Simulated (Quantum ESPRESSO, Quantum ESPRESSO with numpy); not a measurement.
# Band extrema and thermoelectric coefficients of ZnS (6H polytype, cell built by hand)

Wanted: the gap, valleys, effective masses and constant-relaxation-time transport of ZnS (6H polytype, cell built by hand).

Program: Quantum ESPRESSO 7.5. Level of theory: DFT PBEsol, scalar-relativistic, plane waves, GBRV ultrasoft pseudopotentials. Results are calculated unless marked as measured.

This is a report of a sequence of runs, with most program output left out.

## Step 1: Set-up

It takes space group P6_3mc (No. 186, hexagonal). Conventional cell: a = 3.823 Å, b = 3.823 Å, c = 18.729 Å, α = 90.00°, β = 90.00°, γ = 120.00°. Zn has 4 S at 2.34 Å nearest. S has 4 Zn at 2.34 Å nearest. Nearest to S lie 4 Zn at 2.34 Å. Nearest to S lie 4 Zn at 2.34 Å. Farther neighbours and most contacts between anions are not listed.

## Step 2: A first look on a coarse mesh

A coarse mesh with broad smearing shows cheaply whether there is a gap and how far the cell is from rest. The later settings follow from it.

probe.in

```
&control
   calculation = 'scf'
   prefix = 'x'
   outdir = './tmp'
   pseudo_dir = './pseudo'
   tprnfor = .true.
   tstress = .true.
   verbosity = 'high'
/
&system
   ibrav = 0
   nat = 12
   ntyp = 2
   ecutwfc = 45.0
   ecutrho = 270.0
   occupations = 'smearing'
   smearing = 'gaussian'
   degauss = 0.01
/
&electrons
   conv_thr = 1.0d-07
   mixing_beta = 0.7
   electron_maxstep = 100
/
ATOMIC_SPECIES
 Zn     65.3800  Zn.upf
 S      32.0600  S.upf
CELL_PARAMETERS angstrom
     3.823000000    0.000000000    0.000000000
    -1.911500000    3.310815000    0.000000000
     0.000000000    0.000000000   18.728799000
ATOMIC_POSITIONS crystal
 Zn     0.000000000   0.000000000   0.000000000
 Zn     0.333333000   0.666667000   0.166667000
 Zn     0.666667000   0.333333000   0.333333000
 Zn     0.000000000   0.000000000   0.500000000
 Zn     0.666667000   0.333333000   0.666667000
 Zn     0.333333000   0.666667000   0.833333000
 S      0.000000000   0.000000000   0.125000000
 S      0.333333000   0.666667000   0.291667000
 S      0.666667000   0.333333000   0.458333000
 S      0.000000000   0.000000000   0.625000000
 S      0.666667000   0.333333000   0.791667000
 S      0.333333000   0.666667000   0.958333000
K_POINTS automatic
 6 6 1 0 0 0
```

Run with:

```bash
$ OMP_NUM_THREADS=1 mpirun -n 4 pw.x -nk 4 -in probe.in > probe.out
```

It took 54 s on 4 MPI ranks of Arm Neoverse V1, shared host; peak memory 0.28 GiB.

A gap read on the k-mesh alone can miss the band edges.

Numbers from this step:

```
free energy                  : -39622.8470 eV
energy per atom              : -3301.9039 eV
volume per atom              : 19.75 Å³
pressure                     : -2.194 GPa
gap on the ground-state mesh : 1.987 eV
```

The cell starts stretched (-2.2 GPa), and the mesh shows a gap of 1.99 eV.

## Step 3: Relaxation

Gaps and masses hang on the geometry, which is therefore relaxed at this level first.

relax.in, as its differences from probe.in of step 2:

```diff
@@ -1,3 +1,3 @@
 &control
-   calculation = 'scf'
+   calculation = 'vc-relax'
    prefix = 'x'
@@ -7,3 +7,5 @@
    tstress = .true.
-   verbosity = 'high'
+   forc_conv_thr = 2.0d-05
+   etot_conv_thr = 1.0d-07
+   nstep = 40
 /
@@ -15,10 +17,14 @@
    ecutrho = 270.0
-   occupations = 'smearing'
-   smearing = 'gaussian'
-   degauss = 0.01
+   occupations = 'fixed'
+   nbnd = 80
 /
 &electrons
-   conv_thr = 1.0d-07
+   conv_thr = 1.0d-11
    mixing_beta = 0.7
    electron_maxstep = 100
+/
+&ions
+/
+&cell
+   press_conv_thr = 0.1
 /
@@ -45,2 +51,2 @@
 K_POINTS automatic
- 6 6 1 0 0 0
+ 9 9 2 0 0 0
```

Run with:

```bash
$ OMP_NUM_THREADS=1 mpirun -n 4 pw.x -nk 4 -in relax.in > relax.out
```

The job ended after 20 min (4 MPI ranks; peak memory 0.32 GiB).

Step by step:

```csv
step,energy less that of the first step (eV),largest force (eV/Å),volume (Å³)
1,0.0000,0.0302,237.06
2,-0.0318,0.0214,234.33
3,-0.0525,0.0154,230.30
4,-0.0528,0.0128,229.81
5,-0.0528,0.0110,229.81
6,-0.0528,0.0093,229.81
7,-0.0529,0.0067,229.82
8,-0.0529,0.0031,229.83
9,-0.0529,0.0013,229.83
10,-0.0529,0.0010,229.83
11,-0.0529,0.0008,229.83
```

```csv
"conventional cell, symmetrised",before,after,change
a (Å),3.823,3.782,-1.1 %
b (Å),3.823,3.782,-1.1 %
c (Å),18.729,18.558,-0.9 %
volume (Å³/atom),19.75,19.15,-3.0 %
```

This step gave:

```
free energy                  : -39622.9143 eV
energy per atom              : -3301.9095 eV
volume per atom              : 19.15 Å³
pressure                     : 0 GPa
gap on the ground-state mesh : 2.118 eV
```

The relaxation ends with a largest force of 7.6e-4 eV/Å.

## Step 4: Ground state

The self-consistent density of the unstrained cell, on which its band runs build.

scf.in

```
&control
   calculation = 'scf'
   prefix = 'x'
   outdir = './tmp'
   pseudo_dir = './pseudo'
   tprnfor = .true.
   tstress = .true.
/
&system
   ibrav = 0
   nat = 12
   ntyp = 2
   ecutwfc = 45.0
   ecutrho = 270.0
   occupations = 'fixed'
   nbnd = 80
/
&electrons
   conv_thr = 1.0d-12
   mixing_beta = 0.7
   electron_maxstep = 100
/
ATOMIC_SPECIES
 Zn     65.3800  Zn.upf
 S      32.0600  S.upf
CELL_PARAMETERS angstrom
     3.781629027    0.000000000    0.000000000
    -1.890814513    3.274986805    0.000000000
     0.000000000    0.000000000   18.557685056
ATOMIC_POSITIONS crystal
 Zn     0.000000000   0.000000000   0.000027219
 Zn     0.333333333   0.666666667   0.166831518
 Zn     0.666666667   0.333333333   0.333279655
 Zn     0.000000000   0.000000000   0.500027219
 Zn     0.666666667   0.333333333   0.666831518
 Zn     0.333333333   0.666666667   0.833279655
 S      0.000000000   0.000000000   0.125108946
 S      0.333333333   0.666666667   0.291631966
 S      0.666666667   0.333333333   0.458120696
 S      0.000000000   0.000000000   0.625108946
 S      0.666666667   0.333333333   0.791631965
 S      0.333333333   0.666666667   0.958120696
K_POINTS automatic
 9 9 2 0 0 0
```

Run with:

```bash
$ OMP_NUM_THREADS=1 mpirun -n 4 pw.x -nk 4 -in scf.in > scf.out
```

Run time: 3.1 min. Hardware: 4 MPI ranks; peak memory 0.31 GiB; 13 min of CPU time.

This step gave:

| Quantity | Value |
| --- | --- |
| free energy | -39622.8984 eV |
| energy per atom | -3301.9082 eV |
| pressure | 0.04133 GPa |

At this level the gap is 2.12 eV on the k-mesh of the self-consistent run, which can miss the band edges.

## Step 5: Band mesh and path

Transport needs the bands over the whole zone. They are solved at fixed density on 18×18×4 points, with empty bands.

nscf.in, as its differences from scf.in of step 4:

```diff
@@ -1,3 +1,4 @@
 &control
-   calculation = 'scf'
+  verbosity = 'high'
+   calculation = 'nscf'
    prefix = 'x'
@@ -5,6 +6,5 @@
    pseudo_dir = './pseudo'
-   tprnfor = .true.
-   tstress = .true.
 /
 &system
+  nbnd = 96
    ibrav = 0
@@ -15,5 +15,6 @@
    occupations = 'fixed'
-   nbnd = 80
 /
 &electrons
+  diago_full_acc = .true.
+  diago_thr_init = 1.0d-9
    conv_thr = 1.0d-12
@@ -43,2 +44,2 @@
 K_POINTS automatic
- 9 9 2 0 0 0
+ 18 18 4 0 0 0
```

Run with:

```bash
$ OMP_NUM_THREADS=1 mpirun -n 4 pw.x -nk 4 -in nscf.in > nscf.out
```

Elapsed: 8 min, on 4 MPI ranks; peak memory 0.2 GiB; 32 min of CPU time.

Numbers from this step:

```
gap on the band mesh : 2.118 eV
```

## Step 6: Bands along a path

Eigenvalues along a path through the zone show the dispersion between the points of the mesh.

A path through the symmetry points, for the eye.

bands.in, as its differences from nscf.in of step 5:

```diff
@@ -2,3 +2,3 @@
   verbosity = 'high'
-   calculation = 'nscf'
+   calculation = 'bands'
    prefix = 'x'
@@ -43,3 +43,12 @@
  S      0.333333333   0.666666667   0.958120696
-K_POINTS automatic
- 18 18 4 0 0 0
+K_POINTS crystal
+ 75
+   0.000000000  0.000000000  0.000000000 1
+   0.062500000  0.000000000  0.000000000 1
+   0.125000000  0.000000000  0.000000000 1
+   0.187500000  0.000000000  0.000000000 1
+   0.250000000  0.000000000  0.000000000 1
+   0.312500000  0.000000000  0.000000000 1
+   0.375000000  0.000000000  0.000000000 1
+   0.437500000  0.000000000  0.000000000 1
+      [... 67 more points cut here ...]
```

Run with:

```bash
$ OMP_NUM_THREADS=1 mpirun -n 4 pw.x -nk 4 -in bands.in > bands.out
```

The job ended after 5.4 min (4 MPI ranks; peak memory 0.2 GiB; 21 min of CPU time).

The electronic bands at the labelled points (eV, zero at the Fermi or highest occupied level of the dense run; v1 is the highest filled band, c1 the lowest empty one):

```csv
point,v4,v3,v2,v1,c1,c2,c3,c4
Γ,-0.26,-0.03,0.00,0.00,2.12,3.15,3.21,3.27
halfway,-0.83,-0.82,-0.54,-0.47,3.53,3.84,4.22,4.23
M,-1.34,-1.33,-1.17,-0.93,3.31,3.40,3.45,3.74
halfway,-1.69,-1.53,-1.39,-1.33,3.83,4.21,4.27,4.42
K,-2.01,-1.63,-1.58,-1.58,4.27,4.27,4.27,5.28
halfway,-1.23,-1.18,-0.95,-0.58,4.24,4.33,4.34,5.03
Γ,-0.26,-0.03,0.00,0.00,2.12,3.15,3.21,3.27
halfway,-0.16,-0.16,-0.02,-0.02,2.27,2.97,3.17,3.24
A,-0.07,-0.07,-0.07,-0.07,2.61,2.61,3.20,3.20
halfway,-0.73,-0.73,-0.57,-0.57,3.74,3.74,4.10,4.10
L,-1.29,-1.29,-1.04,-1.04,3.21,3.21,3.72,3.72
halfway,-1.77,-1.77,-1.28,-1.28,3.89,3.89,4.57,4.57
H,-1.80,-1.80,-1.65,-1.65,4.51,4.51,4.62,4.62
halfway,-1.25,-1.25,-0.68,-0.68,4.25,4.25,4.63,4.63
A,-0.07,-0.07,-0.07,-0.07,2.61,2.61,3.20,3.20
jump to L,-1.29,-1.29,-1.04,-1.04,3.21,3.21,3.72,3.72
halfway,-1.46,-1.19,-1.17,-0.96,3.21,3.33,3.65,3.70
M,-1.34,-1.33,-1.17,-0.93,3.31,3.40,3.45,3.74
jump to H,-1.80,-1.80,-1.65,-1.65,4.51,4.51,4.62,4.62
halfway,-1.94,-1.68,-1.61,-1.61,4.35,4.35,4.36,5.00
K,-2.01,-1.63,-1.58,-1.58,4.27,4.27,4.27,5.28
```

The path shows a direct gap of 2.12 eV (valence top at Γ, conduction bottom at Γ).

## Step 7: Effective masses

The curvature is taken from levels at small steps around each extremum, in 13 directions and at two step lengths.

Changes to bands.in since step 6:

```diff
@@ -44,11 +44,11 @@
 K_POINTS crystal
- 75
+ 106
    0.000000000  0.000000000  0.000000000 1
-   0.062500000  0.000000000  0.000000000 1
-   0.125000000  0.000000000  0.000000000 1
-   0.187500000  0.000000000  0.000000000 1
-   0.250000000  0.000000000  0.000000000 1
-   0.312500000  0.000000000  0.000000000 1
-   0.375000000  0.000000000  0.000000000 1
-   0.437500000  0.000000000  0.000000000 1
-      [... 67 more points cut here ...]
+   0.004814920 -0.002407460  0.000000000 1
+   0.000000000  0.004169843  0.000000000 1
+   0.000000000  0.000000000  0.023628378 1
+   0.003404662  0.001246193  0.000000000 1
+   0.003404662 -0.004650855  0.000000000 1
+   0.003404662 -0.001702331  0.016707787 1
+   0.003404662 -0.001702331 -0.016707787 1
+      [... 98 more points cut here ...]
```

Run time: 9.6 min. Hardware: 4 MPI ranks; peak memory 0.2 GiB; 39 min of CPU time.

This step gave:

| Property | Result |
| --- | --- |
| gap | 2.118 eV |
| least direct gap at the extrema | 2.118 eV |

Principal masses from central differences at 0.008 and 0.03 1/Å; none where several bands meet, where no mass tensor could be fitted or where the gap at the point is too small for a parabola; 0.04 and 0.08 1/Å away from Γ, extrapolated to zero step, since the plane-wave count jumps with k. Band extrema:

```csv
band,point,k1,k2,k3,valleys in the zone,degeneracy,E - E_VBM (eV),direct gap there (eV),m1 (m_e),m2 (m_e),m3 (m_e),DOS mass of one valley (m_e),conductivity mass (m_e),non-parabolicity (1/eV)
conduction,Γ,0,0,0,1,1,2.118,2.118,0.164,0.171,0.171,0.169,0.169,-
valence,Γ,0,0,0,1,2,0,2.118,-,-,-,-,-,-
```

Cartesian directions of the cell. Directional masses, by row:

```csv
band,point,branch from the edge,offset from the edge (eV),m along 100 (m_e),m along 010 (m_e),m along 001 (m_e),m along 110 (m_e),m along 101 (m_e),m along 011 (m_e),m along 111 (m_e)
conduction,Γ,1,0,0.171,0.171,0.164,0.171,0.167,0.167,0.169
valence,Γ,1,0,1.53,1.56,1.45,1.54,1.5,1.51,1.52
valence,Γ,2,0,0.164,0.164,1.45,0.164,0.299,0.299,0.235
valence,Γ,3,0.0307,1.32,1.31,0.141,1.32,0.254,0.254,0.348
```

Band alignment, in eV, zero at the valence-band maximum:

```csv
,energy (eV)
conduction Γ,2.12
valence Γ,0.00
valence Γ,0.00
valence Γ,-0.03
```

The refined gap is 2.118 eV, within a few meV of the value on the ground-state mesh.

## Step 8: Boltzmann transport at constant relaxation time

The bands are interpolated by star functions and summed on a fine mesh. With rigid bands and one relaxation time τ, the Seebeck coefficient is free of τ and the conductivities scale with it.

This step: DFT PBEsol, scalar-relativistic, plane waves, GBRV ultrasoft pseudopotentials (Quantum ESPRESSO with numpy post-processing).

Numbers from this step:

```
hole density-of-states mass at 300 K     : 1.84 m_e, all valleys
electron density-of-states mass at 300 K : 0.2 m_e, all valleys; rough where light
gap used                                 : 2.118 eV
```

(Part 1 of 2 ends here.)

[Launcher and loader lines and one remark on files are left out of these logs.]

[Logs are printed without paths, hosts, clocks, repeated set-up lines and the standing remarks that a program may print on its own settings, such as how far it seeks lower states.]

[Hosts, paths, dates, database ids (printed as entryN), source tags and the programs' standing remarks are cut or masked in the printed files.]
